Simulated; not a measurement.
**Is Ta2V in the C11b ordering a stable metal?**

The plan: relax Ta2V in the C11b ordering, check its phonons, and, if the lattice is stable, compute its Eliashberg function and ρ(T).

Calculated with an electronic-structure code; DFT PBE, scalar-relativistic, plane waves, PAW.

This is a report of a sequence of runs, with most program output left out.

The structure was built from a prototype and need not be the compound's stable phase.

## Step 1: Starting point

It takes space group I4/mmm (No. 139, tetragonal). The conventional cell has a = 3.219 Å, b = 3.219 Å, c = 9.657 Å, α = 90.00°, β = 90.00°, γ = 90.00°. V has 8 Ta at 2.79 Å nearest. Nearest to Ta lie 4 V at 2.79 Å and 4 Ta at 2.79 Å. Farther neighbours are not listed.

## Step 2: Rough relaxation

Large forces or a large pressure at the start call for a first relaxation with loose thresholds.

Input file input.yaml:

```yaml
crystal:
  lattice:
    - [3.21908, 0.0, 0.0]
    - [0.0, 3.21908, 0.0]
    - [1.60954, 1.60954, 4.82862]
  atoms:
    - { symbol: V, position: [0.0, 0.0, 0.0] }
    - { symbol: Ta, position: [0.66666667, 0.66666667, 0.66666667] }
    - { symbol: Ta, position: [0.33333333, 0.33333333, 0.33333333] }
kpoints:
  mp_grid: { grid: [6, 6, 6] }
hamiltonian:
  xc: pbe
scf:
  occupations: { method: gaussian, width: 0.1 }
output:
  forces: true
  stress: true
  eigenvalues: true
relax:
  adjacent_minimum: "off"
  f_tol: 0.05
  max_steps: 80
  cell: { stress_tol: 0.5 }
```

On the command line:

```console
$ dft run input.yaml --threads 4 --pin off --max-ram 8192MiB --backend cpu --events-out ev --progress --plain --runs-dir out
```

It took 4.6 s on 4 threads of Intel Xeon Platinum 8488C (Sapphire Rapids), shared host; peak memory 0.44 GiB; 15 s of CPU time.

This run has no spin polarisation, although V can carry a moment.

Relaxation path:

| step | energy less that of the first step (eV) | largest force component (eV/Å) | pressure (GPa) | volume (Å³) |
| --- | --- | --- | --- | --- |
| 1 | 0.0000 | 1.0950 | 1.61 | 50.04 |
| 2 | 0.0580 | 1.3967 | -2.67 | 51.34 |
| 3 | -0.0888 | 0.0230 | -1.18 | 50.50 |
| 4 | -0.0890 | 0.0632 | 1.27 | 49.84 |
| 5 | -0.0904 | 0.0001 | -0.09 | 50.20 |
| 6* | -0.0906 | 0.0001 | -0.09 | 50.20 |

Relaxation steps marked * repeat the geometry before them on a plane-wave basis chosen anew for their cell, so energy and pressure can jump there. Relaxation steps 2, 4 were tried and not accepted.

The run keeps the 16 symmetry operations that it works with, so distortions that break them were not tested.

| conventional cell, symmetrised | before | after | change |
| --- | --- | --- | --- |
| a (Å) | 3.219 | 3.199 | -0.6 % |
| b (Å) | 3.219 | 3.199 | -0.6 % |
| c (Å) | 9.657 | 9.813 | +1.6 % |
| volume (Å³/atom) | 16.68 | 16.73 | +0.3 % |

The atoms that moved most (Å, as changes of fractional coordinates times the final cell):

| atom | dx | dy | dz | length |
| --- | --- | --- | --- | --- |
| Ta2 | 0.000 | 0.000 | 0.079 | 0.079 |
| Ta3 | 0.000 | 0.000 | -0.079 | 0.079 |

Final coordinates:

```cif
data_structure
_symmetry_space_group_name_H-M 'P 1'
_symmetry_Int_Tables_number 1
_cell_length_a 3.1988
_cell_length_b 3.1988
_cell_length_c 5.4026
_cell_angle_alpha 72.780
_cell_angle_beta 72.780
_cell_angle_gamma 90.000
_cell_volume 50.20
loop_
_atom_site_label
_atom_site_type_symbol
_atom_site_fract_x
_atom_site_fract_y
_atom_site_fract_z
_atom_site_occupancy
V1 V 0.00000 0.00000 0.00000 1
Ta2 Ta 0.65860 0.65860 0.68279 1
Ta3 Ta 0.34140 0.34140 0.31721 1
```

This step gave:

| Property | Result |
| --- | --- |
| pressure | -0.08664 GPa |
| volume per atom | 16.73 Å³ |
| metallic on mesh | yes |
| gap on the k-mesh | 0 eV |

The largest force is now 8.6e-5 eV/Å and the largest stress component 0.16 GPa.

## Step 3: Relaxing cell and atoms

Lattice constant and positions set the bands and the force constants, so the cell is relaxed first.

input.yaml, the sections that differ from step 2:

```yaml
crystal:
  lattice:
    - [3.1988193885, 0.0, 0.0]
    - [0.0, 3.1988193885, 0.0]
    - [1.5994096942, 1.5994096942, 4.9063103731]
  atoms:
    - { symbol: V, position: [0.0, 0.0, 0.0] }
    - { symbol: Ta, position: [0.6586048459, 0.6586048459, 0.6827903082] }
    - { symbol: Ta, position: [0.3413951541, 0.3413951541, 0.3172096918] }
kpoints:
  mp_grid: { grid: [10, 10, 10] }
relax:
  adjacent_minimum: "off"
  f_tol: 0.005
  max_steps: 80
  cell: { stress_tol: 0.05 }
# hamiltonian, scf, output: as in step 2
```

It took 7.5 s on 4 threads; peak memory 0.52 GiB; 26 s of CPU time.

Relaxation path:

| step | energy less that of the first step (eV) | largest force component (eV/Å) | pressure (GPa) | volume (Å³) |
| --- | --- | --- | --- | --- |
| 1 | 0.0000 | 0.0099 | -0.16 | 50.20 |
| 2 | -0.0002 | 0.0540 | 0.43 | 50.07 |
| 3 | -0.0012 | 0.0028 | -0.01 | 50.17 |
| 4 | -0.0013 | 0.0010 | 0.01 | 50.17 |
| 5 | -0.0012 | 0.0010 | 0.01 | 50.17 |

The log counts 1 steps on a newly chosen plane-wave basis, not all of them marked here; energy and pressure can jump at such steps.

| conventional cell, symmetrised | before | after | change |
| --- | --- | --- | --- |
| a (Å) | 3.199 | 3.209 | +0.3 % |
| b (Å) | 3.199 | 3.209 | +0.3 % |
| c (Å) | 9.813 | 9.745 | -0.7 % |
| volume (Å³/atom) | 16.73 | 16.72 | -0.1 % |

Final coordinates:

```
V Ta
1.0
     3.20881    0.00000    0.00000
     0.00000    3.20881    0.00000
     1.60441    1.60441    4.87241
V Ta
1 2
Direct
  0.00000 0.00000 0.00000
  0.65876 0.65876 0.68248
  0.34124 0.34124 0.31752
```

This step gave:

```
pressure        : 0.009404 GPa
volume per atom : 16.72 Å³
```

The largest force is now 9.9e-4 eV/Å and the largest stress component 0.014 GPa.

## Step 4: Tight relaxation

Residual forces and stress shift phonon frequencies, so the cell is relaxed again, with tight thresholds and the mesh and smearing of this input.

Input file input.yaml:

```yaml
crystal:
  lattice:
    - [3.208813329, 0.0, 0.0]
    - [0.0, 3.208813329, 0.0]
    - [1.6044066645, 1.6044066645, 4.8724108183]
  atoms:
    - { symbol: V, position: [0.0, 0.0, 0.0] }
    - { symbol: Ta, position: [0.6587598133, 0.6587598133, 0.6824803733] }
    - { symbol: Ta, position: [0.3412401867, 0.3412401867, 0.3175196267] }
kpoints:
  mp_grid: { grid: [10, 10, 10] }
hamiltonian:
  xc: pbe
scf:
  occupations: { method: methfessel_paxton, width: 0.2 }
output:
  forces: true
  stress: true
  eigenvalues: true
relax:
  adjacent_minimum: "off"
  f_tol: 0.001
  max_steps: 60
  cell: { stress_tol: 0.01 }
```

Wall time 6.1 s (4 threads); peak memory 0.5 GiB; 22 s of CPU time.

Little changed from the start: no atom moved by 0.005 Å and no cell edge by 0.1 %.

This step gave:

```yaml
pressure: 3.81e-4 GPa
```

The largest force is now 4.3e-4 eV/Å and the largest stress component 8.3e-4 GPa, small enough for phonons.

## Step 5: Lattice stability: q 2×2×2, k 6×6×6

Couplings are defined for a stable lattice alone, so phonons come first.

Input file input.yaml:

```yaml
crystal:
  lattice:
    - [3.2091704687, 0.0, 0.0]
    - [0.0, 3.2091704687, 0.0]
    - [1.6045852343, 1.6045852343, 4.8714542383]
  atoms:
    - { symbol: V, position: [0.0, 0.0, 0.0] }
    - { symbol: Ta, position: [0.6587753645, 0.6587753645, 0.6824492709] }
    - { symbol: Ta, position: [0.3412246355, 0.3412246355, 0.3175507291] }
kpoints:
  mp_grid: { grid: [6, 6, 6] }
hamiltonian:
  xc: pbe
scf:
  occupations: { method: methfessel_paxton, width: 0.2 }
output:
  eigenvalues: true
phonons:
  method: dfpt
  qmesh: [2, 2, 2]
  temperatures: { t_max: 1000, t_step: 50 }
  qpath:
    path:
      - [[0.0, 0.0, 0.0], [0.5, 0.5, 0.5], [0.5, 0.5, 0.75], [0.5, 0.0, 0.5], [0.0, 0.0, 0.0], [0.0, 0.0, 0.5], [0.44575267, 0.0, 0.72287634]]
      - [[0.55424733, 0.0, 0.27712366], [0.0, 0.0, 0.0]]
      - [[0.5, 0.5, 0.5], [0.55424733, 0.44575267, 0.5]]
      - [[0.44575267, 0.44575267, 0.94575267], [0.0, 0.0, 0.5]]
    npoints: 10
```

It took 31 s on 4 threads; peak memory 0.68 GiB; 1.8 min of CPU time.

This step gave:

* zero point energy: 0.07138 eV/cell
* share of imaginary modes in the plain interpolation between solved wavevectors: 2.00e-4
* highest frequency, solved or plainly interpolated: 209 cm⁻¹
* Debye temperature (second moment): 252 K

Solved on the 2×2×2 mesh alone; all other wavevectors are interpolated. The phonon branches at the labelled points (cm⁻¹):

| point | branch 1 | branch 2 | branch 3 | branch 4 | branch 5 | branch 6 | branch 7 | branch 8 | branch 9 |
| --- | --- | --- | --- | --- | --- | --- | --- | --- | --- |
| Γ | 0 | 0 | 0 | 126 | 126 | 151 | 174 | 195 | 195 |
| halfway | 79 | 79 | 92 | 120 | 122 | 126 | 151 | 196 | 196 |
| X | 83 | 94 | 95 | 107 | 110 | 113 | 177 | 186 | 208 |
| halfway | 85 | 85 | 93 | 111 | 112 | 115 | 178 | 184 | 208 |
| P | 79 | 89 | 89 | 112 | 112 | 120 | 181 | 181 | 207 |
| halfway | 90 | 99 | 100 | 108 | 115 | 125 | 163 | 188 | 194 |
| N | 90 | 96 | 104 | 109 | 112 | 122 | 136 | 193 | 206 |
| halfway | 50 | 52 | 89 | 120 | 126 | 135 | 150 | 194 | 203 |
| Γ | 0 | 0 | 0 | 126 | 126 | 151 | 174 | 195 | 195 |
| halfway | 6 | 6 | 70 | 104 | 104 | 144 | 183 | 198 | 198 |
| M | 36 | 36 | 71 | 71 | 115 | 125 | 191 | 201 | 201 |
| halfway | 68 | 72 | 82 | 104 | 115 | 119 | 168 | 195 | 201 |
| S | 89 | 95 | 107 | 111 | 116 | 119 | 134 | 194 | 203 |
| jump to S0 | 89 | 95 | 107 | 111 | 116 | 119 | 134 | 194 | 203 |
| halfway | 48 | 54 | 97 | 124 | 127 | 132 | 144 | 192 | 206 |
| Γ | 0 | 0 | 0 | 126 | 126 | 151 | 174 | 195 | 195 |
| jump to X | 83 | 94 | 95 | 107 | 110 | 113 | 177 | 186 | 208 |
| halfway | 84 | 94 | 95 | 106 | 111 | 113 | 177 | 186 | 207 |
| R | 85 | 95 | 95 | 105 | 111 | 115 | 177 | 186 | 205 |
| jump to G | 85 | 95 | 95 | 105 | 111 | 115 | 177 | 186 | 205 |
| halfway | 80 | 84 | 88 | 113 | 116 | 117 | 168 | 190 | 196 |
| M | 36 | 36 | 71 | 71 | 115 | 125 | 191 | 201 | 201 |

Lowest modes at the softest wavevector of the mesh. Modes at q = (0.000, 0.000, 0.500), with each element's share of the kinetic energy:

| mode | frequency (cm⁻¹) | V % | Ta % |
| --- | --- | --- | --- |
| 1 | 36.1 | 0 | 100 |
| 2 | 36.1 | 0 | 100 |
| 3 | 71.3 | 33 | 67 |
| 4 | 71.3 | 33 | 67 |
| 5 | 114.9 | 0 | 100 |
| 6 | 125.3 | 27 | 73 |

Displacements in mode 1 (36.1 cm⁻¹), the largest set to 1, in the home cell (x, y, z of the real part, then of the imaginary part):
```
V1   0.00  0.00  0.00  0.00  0.00  0.00
Ta2  0.08 -1.00  0.00  0.17  0.01  0.00
Ta3  0.08 -1.00  0.00  0.17  0.01  0.00
```

Displacements in mode 4 (71.3 cm⁻¹), the largest set to 1, in the home cell:
```
V1   0.01  1.00  0.00
Ta2  0.00 -0.54  0.00
Ta3  0.00  0.54  0.00
```

The modes has structure finer than the step of the table below, so its rows give means over 10 cm⁻¹, whole bins alone (the curve runs from -16.1 to 225 cm⁻¹). Peaks (cm⁻¹: height): Ta 90.1: 0.113, 114.3: 0.138, 197.8: 0.0184; V 196.3: 0.116.

Phonopy on the run's constants, 19x19x11 mesh, Gaussian sigma 2.0 cm⁻¹. Table of modes by wavenumber; means over each step; values in 1/cm⁻¹/cell:

| wavenumber (cm⁻¹) | Ta | V |
| --- | --- | --- |
| -10 | 1.0e-4 | 1.4e-5 |
| 0 | 1.5e-4 | 2.2e-5 |
| 10 | 8.3e-4 | 1.1e-4 |
| 20 | 0.00300 | 3.9e-4 |
| 30 | 0.00471 | 5.6e-4 |
| 40 | 0.00829 | 8.8e-4 |
| 50 | 0.0113 | 0.00115 |
| 60 | 0.0160 | 0.00151 |
| 70 | 0.0214 | 0.00189 |
| 80 | 0.0448 | 0.00365 |
| 90 | 0.102 | 0.00514 |
| 100 | 0.0720 | 0.00355 |
| 110 | 0.0939 | 0.00923 |
| 120 | 0.120 | 0.0104 |
| 130 | 0.0571 | 0.00787 |
| 140 | 0.0121 | 0.0100 |
| 150 | 0.00482 | 0.0144 |
| 160 | 0.00336 | 0.0153 |
| 170 | 0.00300 | 0.0147 |
| 180 | 0.00193 | 0.0272 |
| 190 | 0.00691 | 0.0816 |
| 200 | 0.0121 | 0.0809 |
| 210 | 6.7e-4 | 0.00946 |
| 220 | 0 | 1.0e-6 |

No LO-TO term; unit eigenvectors of the mass-weighted matrix. The modes at Γ (shares of kinetic energy by element, %):

| mode | frequency (cm⁻¹) | symmetry | V % | Ta % |
| --- | --- | --- | --- | --- |
| 1 | 0.0 | unnamed | 12 | 88 |
| 2 | 0.0 | unnamed | 12 | 88 |
| 3 | 0.0 | unnamed | 12 | 88 |
| 4 | 125.7 | Eg | 0 | 100 |
| 5 | 125.7 | Eg | 0 | 100 |
| 6 | 151.4 | A1g | 0 | 100 |
| 7 | 173.7 | A2u | 88 | 12 |
| 8 | 194.7 | Eu | 88 | 12 |
| 9 | 194.7 | Eu | 88 | 12 |

Displacements in mode 4 (125.7 cm⁻¹), the largest set to 1:
```
V1   0.00  0.00  0.00
Ta2 -0.28  1.00  0.00
Ta3  0.28 -1.00  0.00
```

Displacements in mode 7 (173.7 cm⁻¹), the largest set to 1:
```
V1   0.00  0.00  1.00
Ta2  0.00  0.00 -0.14
Ta3  0.00  0.00 -0.14
```

Among the solved wavevectors the lowest mode, translations apart, is 36.1 cm⁻¹, so these are real on this k mesh.

## Step 6: Electron–phonon run: q 2×2×2, k 6×6×6, scattering 8×8×8

A first run on coarse meshes.

Changes to input.yaml since step 5:

```diff
@@ -28 +28,5 @@
     npoints: 10
+  electrical_resistivity:
+    mesh: [8, 8, 8]
+    temperatures: [20.0, 50.0, 77.0, 100.0, 150.0, 200.0, 300.0, 400.0, 600.0, 800.0]
+  electron_occupations: "off"
```

Wall time 37 s (4 threads); peak memory 0.69 GiB.

The run ended with an error.

The program's message: “electrical resistivity: the mode of lowest frequency at the wavevector [0.0000, 0.0000, 0.1250] is imaginary, -5.97 cm⁻¹ (written negative): every mode at the wavevectors of the force constants' own s …”

The run stops because a mode is imaginary on the scattering mesh, where no scattering rate is defined; denser k meshes, other smearings and, between solved wavevectors, finer q meshes show whether the instability is real.

## Step 7: Coupling and resistivity: q 2×2×2, k 8×8×8, scattering 12×12×12

The next rung changes the k mesh of the density and its response; the scattering mesh, which samples the Fermi surface.

Changes to input.yaml since step 6:

```diff
@@ -10,3 +10,3 @@
 kpoints:
-  mp_grid: { grid: [6, 6, 6] }
+  mp_grid: { grid: [8, 8, 8] }
 hamiltonian:
@@ -29,4 +29,3 @@
   electrical_resistivity:
-    mesh: [8, 8, 8]
+    mesh: [12, 12, 12]
     temperatures: [20.0, 50.0, 77.0, 100.0, 150.0, 200.0, 300.0, 400.0, 600.0, 800.0]
-  electron_occupations: "off"
```

Run time: 65 s. Hardware: 4 threads; peak memory 0.93 GiB.

The run ended with an error.

The program's message: “electrical resistivity: the mode of lowest frequency at the wavevector [0.0000, 0.0000, 0.0833] is imaginary, -2.62 cm⁻¹ (written negative): every mode at the wavevectors of the force constants' own s …”

The run stops because a mode is imaginary on the scattering mesh, where no scattering rate is defined; denser k meshes, other smearings and, between solved wavevectors, finer q meshes show whether the instability is real.

## Step 8: Electron–phonon run, another input

A variant of the input.

Changes to input.yaml since step 7:

```diff
@@ -10,3 +10,3 @@
 kpoints:
-  mp_grid: { grid: [8, 8, 8] }
+  mp_grid: { grid: [6, 6, 6] }
 hamiltonian:
@@ -15,2 +15,4 @@
   occupations: { method: methfessel_paxton, width: 0.2 }
+  max_iter: 50
+  mixing: { beta: 1.5, preconditioner: none }
 output:
@@ -29,3 +31,4 @@
   electrical_resistivity:
-    mesh: [12, 12, 12]
+    mesh: [8, 8, 8]
     temperatures: [20.0, 50.0, 77.0, 100.0, 150.0, 200.0, 300.0, 400.0, 600.0, 800.0]
+  electron_occupations: "off"
```

It took 0.03 s on 4 threads; peak memory 0.042 GiB.

The input was rejected at the start.

The program's message: “Error: invalid value for `scf.mixing.beta`: must be finite and in (0, 1]; got 1.5”

The fault put into the input: mixing far too strong.

## Step 9: Outcome

| Property | Result |
| --- | --- |
| phonon run of the rows without a label of their own | PBE, q 2×2×2, k 6×6×6 |
| softest mode on the q mesh | 36.1 cm⁻¹ at q = (0, 0, 0.5) |
| highest frequency, solved or plainly interpolated | 209 cm⁻¹ |

No coupling constant or resistivity was obtained: the scattering run stopped at an imaginary mode. Spin–orbit coupling, left out here, matters for Ta. The phonon runs are not spin-polarised. The structure was built by hand as an ordered model, and its stability against other phases was not tested.

[Logs are printed without paths, hosts, clocks, repeated set-up lines and the standing remarks that a program may print on its own settings, such as how far it seeks lower states.]

[Hosts, paths, dates, database ids (printed as entryN), source tags and the programs' standing remarks are cut or masked in the printed files.]
